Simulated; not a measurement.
# What other settings do to the phonons of Ba3PbO (model cell, started as antiperovskite)

Which inputs matter for the phonons of Ba3PbO (model cell, started as antiperovskite), and which break the run?

Method: DFT PBEsol, scalar-relativistic, plane waves, PAW; PAW set soft_1.

Report form: the programs' logs are mostly left out.

The structure was built from a prototype and need not be the compound's stable phase.

## 1. Starting point

The structure is cubic, space group Pm-3m (No. 221). Conventional cell: a = 5.414 Å, b = 5.414 Å, c = 5.414 Å, α = 90.00°, β = 90.00°, γ = 90.00°. Nearest to Pb lie 12 Ba at 3.83 Å. Nearest to O lie 6 Ba at 2.71 Å. Nearest to Ba lie 2 O at 2.71 Å. Farther neighbours and most contacts between anions are not listed.

## 2. Modes at Γ

The cell comes from relaxations at this level that are not shown. The zone centre comes first: it holds the modes that light can see, as far as symmetry allows. No field response is asked, since the mesh shows no gap.

Input file input.yaml:

```yaml
crystal:
  lattice:
    - [5.4139058655, 0.0, 0.0]
    - [0.0, 5.4139058655, 0.0]
    - [0.0, 0.0, 5.4139058655]
  atoms:
    - { symbol: Pb, position: [0.0, 0.0, 0.0] }
    - { symbol: O, position: [0.5, 0.5, 0.5] }
    - { symbol: Ba, position: [0.5, 0.5, 0.0] }
    - { symbol: Ba, position: [0.5, 0.0, 0.5] }
    - { symbol: Ba, position: [0.0, 0.5, 0.5] }
kpoints:
  mp_grid: { grid: [8, 8, 8] }
hamiltonian:
  xc: pbesol
  pseudopotentials: { kind: paw, paw: { folder: soft_1 }, xc_functional: pbe }
scf:
  occupations: { method: methfessel_paxton, width: 0.2 }
output:
  eigenvalues: true
phonons:
  method: dfpt
```

The run is started by

```bash
$ dft run input.yaml --threads 8 --pin off --max-ram 16384MiB --backend cpu --events-out ev --progress --plain --runs-dir out
```

The job ended after 53 s (8 threads of Arm Neoverse V1, shared host; peak memory 2.6 GiB).

This step gave:

```
volume per atom                                         : 31.74 Å³
gap on the k-mesh                                       : 0 eV
sum-rule residual before enforcement                    : 5.57e-5 eV/Å²
point group                                             : m-3m
highest optical mode at the zone centre (no LO-TO term) : 155.2 cm⁻¹
lowest optical zone-centre mode                         : 41.37 cm⁻¹
```

Patterns of degenerate modes are one choice out of their space. The modes at Γ (shares of kinetic energy by element, %):

```
mode  frequency (cm⁻¹)  symmetry  Pb %  O %  Ba %
   1               0.0  acoustic    33    3    65
   2               0.0  acoustic    33    3    65
   3               0.0  acoustic    33    3    65
   4              41.4       T2u     0    0   100
   5              41.4       T2u     0    0   100
   6              41.4       T2u     0    0   100
   7              53.5       T1u    67    0    33
   8              53.5       T1u    67    0    33
   9              53.5       T1u    67    0    33
  10             107.2       T1u     0    1    99
  11             107.2       T1u     0    1    99
  12             107.2       T1u     0    1    99
  13             155.2       T1u     0   96     4
  14             155.2       T1u     0   96     4
  15             155.2       T1u     0   96     4
```

Displacements in mode 4 (41.4 cm⁻¹), the largest set to 1:
```
Pb1  0.00  0.00  0.00
O2   0.00  0.00  0.00
Ba3  1.00 -0.32  0.00
Ba4 -1.00  0.00  0.60
Ba5  0.00  0.32 -0.60
```

Displacements in mode 9 (53.5 cm⁻¹), the largest set to 1:
```
Pb1  1.00  0.00  0.00
O2  -0.28  0.00  0.00
Ba3 -0.46  0.00  0.00
Ba4 -0.46  0.00  0.00
Ba5 -0.55  0.00  0.00
```

Before it was imposed, the acoustic sum rule was missed by 5.6e-5 eV/Å². Small misses are needed for a sound result but don't prove that mesh and cutoff are converged. The lowest optical mode is real, 41.4 cm⁻¹.

## 3. Response at finite wavevector

Stability and thermal properties need the whole zone. Linear response on a 2×2×2 q mesh gives force constants as far as a supercell of that size would.

Edit input.yaml of step 2 so:

```diff
@@ -22 +22,8 @@
   method: dfpt
+  qmesh: [2, 2, 2]
+  temperatures: { t_max: 1000, t_step: 50 }
+  qpath:
+    path:
+      - [[0.0, 0.0, 0.0], [0.0, 0.5, 0.0], [0.5, 0.5, 0.0], [0.0, 0.0, 0.0], [0.5, 0.5, 0.5], [0.0, 0.5, 0.0]]
+      - [[0.5, 0.5, 0.5], [0.5, 0.5, 0.0]]
+    npoints: 10
```

Elapsed: 4 min, on 8 threads; peak memory 2.1 GiB.

Numbers from this step:

- sum-rule residual before enforcement: 5.40e-5 eV/Å²
- lowest frequency on the path: -14.06 cm⁻¹
- highest frequency on the path or at a solved wavevector: 284.2 cm⁻¹
- lowest mode on the q mesh (acoustic modes at Γ apart): -14.06 cm⁻¹

Frequencies (cm⁻¹) solved at each irreducible wavevector; negative means imaginary. Frequencies by wavevector, by row:

```csv
q in reciprocal lattice units,star,mode 1,mode 2,mode 3,mode 4,mode 13,mode 14,mode 15
0 0 0,1,0,0,0,41.4,155.2,155.2,155.2
0 0 -0.5,3,39.4,39.4,45,45,165.7,165.7,284.2
0 -0.5 -0.5,3,17.5,54.6,55.5,55.5,173,274.1,274.1
-0.5 -0.5 -0.5,1,-14.1,-14.1,-14.1,48.7,281.8,281.8,281.8
```

Symmetry leaves 4 wavevectors to solve. The lowest mode among them, the acoustic zeros apart, lies at q = (-0.5, -0.5, -0.5) and is imaginary, 14.1i cm⁻¹, so the energy falls along it.

## 4. Test: a typed displacement of 0.3 Å

The change under test: a typed displacement of 0.3 Å. A short step drowns in force noise and a long one picks up anharmonic terms. Against the base run the input also has finite displacements, to which this key belongs, in place of linear response, in the unit cell and a cap on SCF iterations.

input.yaml, the sections that differ from step 3:

```yaml
scf:
  occupations: { method: methfessel_paxton, width: 0.2 }
  max_iter: 80
phonons:
  method: fd
  supercell: [1, 1, 1]
  amplitude: 0.3
# crystal, kpoints, hamiltonian, output: as in step 3
```

The job ended after 76 s (8 threads; peak memory 0.95 GiB; 9.8 min of CPU time).

Numbers from this step:

```
sum-rule residual before enforcement : 6.58e-4 eV/Å²
lowest optical zone-centre mode      : 41.38 cm⁻¹
```

Patterns of degenerate modes are one choice out of their space. The modes at Γ (shares of kinetic energy by element, %):

(Unchanged from step 2.)

With finite displacements and a typed displacement of 0.3 Å in place of linear response, the modes at Γ move by less than 0.1 cm⁻¹. The program judged the typed step too long and went on with 0.01875 Å, as its log says.

## 5. Test: listed wavevectors

The change under test: listed wavevectors. Wavevectors can be solved one by one, with no interpolation.

Edit input.yaml of step 4 so:

```diff
@@ -18,3 +18,2 @@
   occupations: { method: methfessel_paxton, width: 0.2 }
-  max_iter: 80
 output:
@@ -22,4 +21,3 @@
 phonons:
-  method: fd
-  supercell: [1, 1, 1]
-  amplitude: 0.3
+  method: dfpt
+  qpoints: [[0.5, 0, 0], [0.5, 0.5, 0], [0.25, 0, 0]]
```

The job ended after 4 min (8 threads; peak memory 2.9 GiB).

The run was cut off at the time limit after its SCF cycle had converged; no result of it is taken.

The program's message: “Warning:”

## 6. Summary of results

* highest optical mode at the zone centre (no LO-TO term), base: 155 cm⁻¹
* lowest optical zone-centre mode, base: 41.4 cm⁻¹
* highest optical mode at the zone centre (no LO-TO term), a typed displacement of 0.3 Å: 155 cm⁻¹
* lowest optical zone-centre mode, a typed displacement of 0.3 Å: 41.4 cm⁻¹

In words: With finite displacements and a typed displacement of 0.3 Å in place of linear response, the modes at Γ move by less than 0.1 cm⁻¹. The program judged the typed step too long and went on with 0.01875 Å, as its log says. With listed wavevectors the run was stopped at its time limit after 240 s, which says nothing on the setting. The base run itself has imaginary modes: it ran to its end, but the structure is not a minimum. With no gap, or one that is small against the smearing, the frequencies hang on the k mesh and the smearing, most of all near Kohn anomalies. Spin-orbit coupling is left out, which can matter for the heavy elements here. The PAW files were made for PBE and serve the other functionals too. The starting cell was built on a prototype and not taken from a measurement, so the phase need not exist. These are harmonic frequencies at zero temperature: anharmonic shifts, linewidths and thermal expansion are left out.

[Logs are printed without paths, hosts, clocks, repeated set-up lines and the standing remarks that a program may print on its own settings, such as how far it seeks lower states.]

[Hosts, paths, dates, database ids (printed as entryN), source tags and the programs' standing remarks are cut or masked in the printed files.]
